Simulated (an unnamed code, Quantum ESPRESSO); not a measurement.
# Ni(111), 5 layers against a metal electrode, part 2 of 7

Aim: potential against charge for Ni(111), 5 layers facing a metal electrode, and the capacitance that follows.

Quantum ESPRESSO 7.5; plane-wave DFT, PBEsol, GBRV ultrasoft pseudopotentials; geometry by the unnamed code with PAW datasets.

So far. Step 2 (Relaxation with the unnamed code):  Held were the atoms numbered 1, 2 and 3; the forces quoted are those on the free ones.

**3. Self-consistent run, with startingpot = atomic**

A first try, with the settings that serve most slabs.

Level of this step: plane-wave DFT, PBEsol, GBRV ultrasoft pseudopotentials (Quantum ESPRESSO 7.5).

q0.try.in reads:

```
&control
  prefix = 'q0'
  outdir = './out'
  pseudo_dir = './pseudo'
  calculation = 'scf'
  tprnfor = .true.
/
&system
  ibrav = 0
  nat = 5
  ntyp = 1
  ecutwfc = 40
  ecutrho = 200
  occupations = 'smearing'
  smearing = 'mv'
  degauss = 0.02
  assume_isolated = 'esm'
  esm_bc = 'bc3'
  tot_charge = -0.0161
  nspin = 2
  starting_magnetization(1) = 0.12
/
&electrons
  conv_thr = 1e-08
  mixing_beta = 0.4
  electron_maxstep = 120
  mixing_mode = 'local-TF'
/
ATOMIC_SPECIES
  Ni  58.6934  ni_pbesol_v1.4.uspp.F.UPF
CELL_PARAMETERS angstrom
  2.48901586975992 0.00000000000000 0.00000000000000
  1.24450793487996 2.15555097363471 0.00000000000000
  0.00000000000000 0.00000000000000 23.12909179020000
ATOMIC_POSITIONS crystal
  Ni  0.666666666667 0.666666666667 -0.110250614693
  Ni  0.000000000000 0.000000000000 -0.022384088593
  Ni  0.333333333333 0.333333333333 0.065482437507
  Ni  0.666666666667 0.666666666667 0.153310436411
  Ni  -0.000000000000 0.000000000000 0.239957393810
K_POINTS automatic
  12 12 1 0 0 0
```

Command:

```
$ OMP_NUM_THREADS=1 mpirun -n 8 pw.x -nk 8 -in q0.try.in > q0.try.out
```

The log of the run:

```text
Program PWSCF v.7.5 starts
[citation notice left out]

     Parallel version (MPI & OpenMP), running on       8 processor cores
     Number of MPI processes:                 8
     Threads/MPI process:                     1

     MPI processes distributed on     1 nodes
[...]
Current dimensions of program PWSCF are:
     Max number of different atomic species (ntypx) = 10
     Max number of k-points (npk) =  40000
     Max angular momentum in pseudopotentials (lmaxx) =  4
     Message from routine setup:
     using ibrav=0 with symmetry is DISCOURAGED, use correct ibrav instead

     K-points division:     npool     =       8
     Subspace diagonalization in iterative solution of the eigenvalue problem:
     a serial algorithm will be used

     G-vector sticks info
     --------------------
     sticks:   dense  smooth     PW     G-vecs:    dense   smooth      PW
     Sum         313     253     85                40109    28759    5695

     Using Slab Decomposition

     bravais-lattice index     =            0
     lattice parameter (alat)  =       4.7036  a.u.
     unit-cell volume          =     837.4158 (a.u.)^3
     number of atoms/cell      =            5
     number of atomic types    =            1
     number of electrons       =        90.02
     number of Kohn-Sham states=           54
     kinetic-energy cutoff     =      40.0000  Ry
     charge density cutoff     =     200.0000  Ry
     scf convergence threshold =      1.0E-08
     mixing beta               =       0.4000
     number of iterations used =            8  local-TF  mixing
     Exchange-correlation= SLA  PW   PSX  PSC
                           (   1   4  10   8   0   0   0)

     Effective Screening Medium Method
     =================================
     Boundary Conditions: Vacuum-Slab-Metal
     total charge in unit cell        =  -0.0161
     grid points for fit at edges     =        4

[...]
PseudoPot. # 1 for Ni read from file:
     ./pseudo/ni_pbesol_v1.4.uspp.F.UPF
     Pseudo is Ultrasoft + core correction, Zval = 18.0
     Generated by new atomic code, or converted to UPF format
     Using radial grid of  865 points,  6 beta functions with:
                l(1) =   0
                l(2) =   0
                l(3) =   1
                l(4) =   1
                l(5) =   2
                l(6) =   2
     Q(r) pseudized with 10 coefficients,  rinner =    0.980   0.980   0.980
                                                       0.980   0.980

     atomic species   valence    mass     pseudopotential
     Ni               18.00    58.69340     Ni( 1.00)

     Starting magnetic structure
     atomic species   magnetization
     Ni              0.120

      6 Sym. Ops. (no inversion) found

   Cartesian axes

[...]
number of k points=    19  Marzari-Vanderbilt smearing, width (Ry)=  0.0200
                       cart. coord. in units 2pi/alat
        k(    1) = (   0.0000000   0.0000000   0.0000000), wk =   0.0069444
        k(    2) = (   0.0000000   0.0962250   0.0000000), wk =   0.0416667
[...]
k(   19) = (   0.3333333  -0.5773503   0.0000000), wk =   0.0138889

     Dense  grid:    40109 G-vectors     FFT dimensions: (  24,  24, 200)

     Smooth grid:    28759 G-vectors     FFT dimensions: (  20,  20, 180)

     Check: negative core charge=   -0.000017
     Generating pointlists ...
     new r_m :   0.4087 (alat units)  1.9223 (a.u.) for type    1

     Initial potential from superposition of free atoms

     starting charge      80.0000, renormalised to      90.0161

     negative rho (up, down):  1.063E-03 8.350E-04
     Starting wfcs are   65 randomized atomic wfcs

     Self-consistent Calculation

     iteration #  1     ecut=    40.00 Ry     beta= 0.40
     Davidson diagonalization with overlap
     ethr =  1.00E-02,  avg # of iterations = 30.1

     negative rho (up, down):  2.244E-01 1.374E-01

     total energy              =   -1694.51213648 Ry
     estimated scf accuracy    <     745.64143323 Ry

     total magnetization       =     1.35 Bohr mag/cell
     absolute magnetization    =     2.60 Bohr mag/cell

     iteration #  2     ecut=    40.00 Ry     beta= 0.40
[...]
c_bands:  1 eigenvalues not converged
     c_bands:  4 eigenvalues not converged
[...]
negative rho (up, down):  1.876E-01 1.071E-01

[...]
total energy              =   -1739.51490142 Ry
     estimated scf accuracy    <    2585.32999837 Ry

     total magnetization       =     0.96 Bohr mag/cell
     absolute magnetization    =     1.25 Bohr mag/cell

[...]
iteration #119     ecut=    40.00 Ry     beta= 0.40
[...]
negative rho (up, down):  2.039E-04 2.122E-04

[...]
total energy              =   -1715.30447254 Ry
     estimated scf accuracy    <       0.00000360 Ry

     total magnetization       =     0.67 Bohr mag/cell
     absolute magnetization    =     3.81 Bohr mag/cell

     iteration #120     ecut=    40.00 Ry     beta= 0.40
[...]
negative rho (up, down):  2.050E-04 2.116E-04

[...]
total energy              =   -1715.30445866 Ry
     estimated scf accuracy    <       0.00000079 Ry

     total magnetization       =     0.67 Bohr mag/cell
     absolute magnetization    =     3.81 Bohr mag/cell

     End of self-consistent calculation

     convergence NOT achieved after 120 iterations: stopping

[...]
=------------------------------------------------------------------------------=
   JOB DONE.
=------------------------------------------------------------------------------=
[...]
```

Hardware: 8 MPI ranks of Intel Xeon Platinum 8259CL at 2.50GHz (Skylake/Cascade Lake), shared host.

The run ended without convergence. The estimated SCF accuracy went from 746 Ry in the first cycle kept to 7.9e-07 Ry at best and 7.9e-07 Ry in the last.

From atomic densities this run did not converge under open boundaries; a start from the density of a periodic run is one way round.

**4. Self-consistent run**

A plain periodic run, loosely converged, makes a sound starting density. Its levels are not used.

q0.pre.in, as its differences from the input of step 3:

```diff
@@ -1,3 +1,3 @@
 &control
-  prefix = 'q0'
+  prefix = 'q0.pre'
   outdir = './out'
@@ -16,5 +16,2 @@
   degauss = 0.02
-  assume_isolated = 'esm'
-  esm_bc = 'bc3'
-  tot_charge = -0.0161
   nspin = 2
@@ -23,3 +20,3 @@
 &electrons
-  conv_thr = 1e-08
+  conv_thr = 1e-05
   mixing_beta = 0.4
```

Command:

```
$ OMP_NUM_THREADS=1 mpirun -n 8 pw.x -nk 8 -in q0.pre.in > q0.pre.out
```

The log of the run:

```text
[banner, memory and clock lines left out]
Program PWSCF v.7.5 starts
[citation notice left out]

[...]
Message from routine setup:
[...]
bravais-lattice index     =            0
     lattice parameter (alat)  =       4.7036  a.u.
     unit-cell volume          =     837.4158 (a.u.)^3
     number of atoms/cell      =            5
     number of atomic types    =            1
     number of electrons       =        90.00
     number of Kohn-Sham states=           54
     kinetic-energy cutoff     =      40.0000  Ry
     charge density cutoff     =     200.0000  Ry
     scf convergence threshold =      1.0E-05
     mixing beta               =       0.4000
     number of iterations used =            8  local-TF  mixing
     Exchange-correlation= SLA  PW   PSX  PSC
                           (   1   4  10   8   0   0   0)

[...]
PseudoPot. # 1 for Ni read from file:
     ./pseudo/ni_pbesol_v1.4.uspp.F.UPF
     Pseudo is Ultrasoft + core correction, Zval = 18.0
     Generated by new atomic code, or converted to UPF format
     Using radial grid of  865 points,  6 beta functions with:
                l(1) =   0
                l(2) =   0
                l(3) =   1
                l(4) =   1
                l(5) =   2
                l(6) =   2
     Q(r) pseudized with 10 coefficients,  rinner =    0.980   0.980   0.980
                                                       0.980   0.980

     atomic species   valence    mass     pseudopotential
     Ni               18.00    58.69340     Ni( 1.00)

     Starting magnetic structure
     atomic species   magnetization
     Ni              0.120

      6 Sym. Ops. (no inversion) found

[...]
number of k points=    19  Marzari-Vanderbilt smearing, width (Ry)=  0.0200
[...]
Dense  grid:    40109 G-vectors     FFT dimensions: (  24,  24, 200)

     Smooth grid:    28759 G-vectors     FFT dimensions: (  20,  20, 180)

     Check: negative core charge=   -0.000017
     Generating pointlists ...
     new r_m :   0.4087 (alat units)  1.9223 (a.u.) for type    1

     Initial potential from superposition of free atoms

     starting charge      80.0000, renormalised to      90.0000

     negative rho (up, down):  1.063E-03 8.349E-04
     Starting wfcs are   65 randomized atomic wfcs

     Self-consistent Calculation

     iteration #  1     ecut=    40.00 Ry     beta= 0.40
     Davidson diagonalization with overlap
     ethr =  1.00E-02,  avg # of iterations =  9.6

     negative rho (up, down):  1.966E-01 1.984E-01

     total energy              =   -1663.24968523 Ry
     estimated scf accuracy    <    1332.09582771 Ry

     total magnetization       =     0.86 Bohr mag/cell
     absolute magnetization    =     0.95 Bohr mag/cell

     iteration #  2     ecut=    40.00 Ry     beta= 0.40
[...]
negative rho (up, down):  9.160E-02 9.236E-02

[...]
total energy              =   -1714.63830952 Ry
     estimated scf accuracy    <      16.67931823 Ry

     total magnetization       =     5.30 Bohr mag/cell
     absolute magnetization    =     5.72 Bohr mag/cell

     iteration #  3     ecut=    40.00 Ry     beta= 0.40
[...]
negative rho (up, down):  3.308E-02 3.325E-02

[...]
total energy              =   -1715.54751154 Ry
     estimated scf accuracy    <       2.46557183 Ry

     total magnetization       =     3.86 Bohr mag/cell
     absolute magnetization    =     4.48 Bohr mag/cell

     iteration #  4     ecut=    40.00 Ry     beta= 0.40
[...]
negative rho (up, down):  8.809E-03 8.841E-03

[...]
total energy              =   -1715.73935790 Ry
     estimated scf accuracy    <      12.88472622 Ry

     total magnetization       =     4.08 Bohr mag/cell
     absolute magnetization    =     4.63 Bohr mag/cell

     iteration #  5     ecut=    40.00 Ry     beta= 0.40
[...]
negative rho (up, down):  1.721E-03 1.727E-03

[...]
total energy              =   -1715.74530666 Ry
     estimated scf accuracy    <       3.20875075 Ry

     total magnetization       =     3.69 Bohr mag/cell
     absolute magnetization    =     4.25 Bohr mag/cell

     iteration #  6     ecut=    40.00 Ry     beta= 0.40
[...]
negative rho (up, down):  2.203E-04 2.195E-04

[...]
total energy              =   -1715.62884946 Ry
     estimated scf accuracy    <       1.85038333 Ry

     total magnetization       =     3.66 Bohr mag/cell
     absolute magnetization    =     4.21 Bohr mag/cell

[...]
iteration # 21     ecut=    40.00 Ry     beta= 0.40
[...]
negative rho (up, down):  2.393E-03 2.333E-03

[...]
total energy              =   -1715.30746179 Ry
     estimated scf accuracy    <       0.00021008 Ry

     total magnetization       =     3.58 Bohr mag/cell
     absolute magnetization    =     4.13 Bohr mag/cell

     iteration # 22     ecut=    40.00 Ry     beta= 0.40
[...]
negative rho (up, down):  1.236E-03 1.196E-03

[...]
total energy              =   -1715.30749278 Ry
     estimated scf accuracy    <       0.00004120 Ry

     total magnetization       =     3.59 Bohr mag/cell
     absolute magnetization    =     4.13 Bohr mag/cell

     iteration # 23     ecut=    40.00 Ry     beta= 0.40
[...]
negative rho (up, down):  4.910E-04 4.974E-04

[...]
total energy              =   -1715.30748851 Ry
     estimated scf accuracy    <       0.00002107 Ry

     total magnetization       =     3.59 Bohr mag/cell
     absolute magnetization    =     4.13 Bohr mag/cell

     iteration # 24     ecut=    40.00 Ry     beta= 0.40
[...]
negative rho (up, down):  2.159E-04 2.684E-04

     Magnetic moment per site  (integrated on atomic sphere of radius R)
     atom   1 (R=0.409)  charge= 16.5678  magn=  0.7725
     atom   2 (R=0.409)  charge= 16.6393  magn=  0.7728
     atom   3 (R=0.409)  charge= 16.6440  magn=  0.7313
     atom   4 (R=0.409)  charge= 16.6475  magn=  0.7722
     atom   5 (R=0.409)  charge= 16.5766  magn=  0.7724

[...]
End of self-consistent calculation

 ------ SPIN UP ------------

          k = 0.0000 0.0000 0.0000 (  3579 PWs)   bands (ev):

   -98.6406 -98.6258 -98.5918 -98.3662 -98.3489 -59.2336 -59.1647 -59.0791
   -59.0673 -59.0673 -59.0563 -59.0563 -59.0095 -59.0095 -58.8589 -58.8589
   -58.8453 -58.8453 -58.7677 -58.7436  -3.9534  -3.0133  -1.6531  -0.4490
    -0.0628   2.2041   2.2666   2.4083   2.4083   2.4575   2.4685   2.4685
     2.5193   2.5193   2.7042   2.7042   2.7477   2.7477   2.8448   3.5023
     3.5023   3.5496   3.5496   3.7931   3.7931   4.0784   4.0784   4.1963
     4.1963   4.4228   5.0670   9.3930   9.9554  10.5197

          k = 0.0000 0.0962 0.0000 (  3599 PWs)   bands (ev):

   -98.6390 -98.6242 -98.5905 -98.3647 -98.3475 -59.2303 -59.1640 -59.0862
   -59.0756 -59.0703 -59.0639 -59.0593 -59.0199 -59.0120 -58.8698 -58.8617
   -58.8562 -58.8481 -58.7666 -58.7425  -3.7145  -2.7831  -1.4369  -0.2522
     0.1032   2.0755   2.1517   2.3327   2.3835   2.4492   2.4909   2.5070
     2.5466   2.6140   2.6659   2.6988   2.7428   2.7843   2.8411   3.4001
     3.4142   3.5766   3.5779   3.6197   3.7363   3.7968   4.0781   4.1122
     4.2004   5.0805   5.8313   9.6097  10.1812  10.6982

[...]
the Fermi energy is     4.9243 ev

!    total energy              =   -1715.30749456 Ry
     estimated scf accuracy    <       0.00000653 Ry
     smearing contrib. (-TS)   =      -0.00024251 Ry
     internal energy E=F+TS    =   -1715.30725205 Ry

     The total energy is F=E-TS. E is the sum of the following terms:
     one-electron contribution =  -13478.05253201 Ry
     hartree contribution      =    6754.06472517 Ry
     xc contribution           =    -175.75610885 Ry
     ewald contribution        =    5184.43666364 Ry

     total magnetization       =     3.59 Bohr mag/cell
     absolute magnetization    =     4.13 Bohr mag/cell

     convergence has been achieved in  24 iterations

     negative rho (up, down):  2.159E-04 2.684E-04

     Forces acting on atoms (cartesian axes, Ry/au):

     atom    1 type  1   force =     0.00000000    0.00000000    0.02050085
     atom    2 type  1   force =     0.00000000    0.00000000   -0.00806038
     atom    3 type  1   force =     0.00000000    0.00000000   -0.00097717
     atom    4 type  1   force =     0.00000000    0.00000000    0.00257404
     atom    5 type  1   force =     0.00000000    0.00000000   -0.01403733

     Total force =     0.026266     Total SCF correction =     0.013900
     SCF correction compared to forces is large: reduce conv_thr to get better values

[...]
```

Numbers from this step:

| Property | Result |
| --- | --- |
| free energy | -23337.9474 eV |
| Fermi energy | 4.924 eV |
| magnetization | 3.59 μB |
| absolute magnetization | 4.13 μB |
| site moments | 0.7725, 0.7728, 0.7313, 0.7722, 0.7724 μB |

(Continued in part 3 of 7.)

[Logs are printed without paths, hosts, clocks, repeated set-up lines and the standing remarks that a program may print on its own settings, such as how far it seeks lower states.]

[Hosts, paths, dates, database ids (printed as entryN), source tags and the programs' standing remarks are cut or masked in the printed files.]

[Maps of the electrostatic potential energy from the unnamed code leave out the sawtooth potential of an applied field or a dipole correction, so their vacuum need not be flat; planar profiles and work functions include it.]
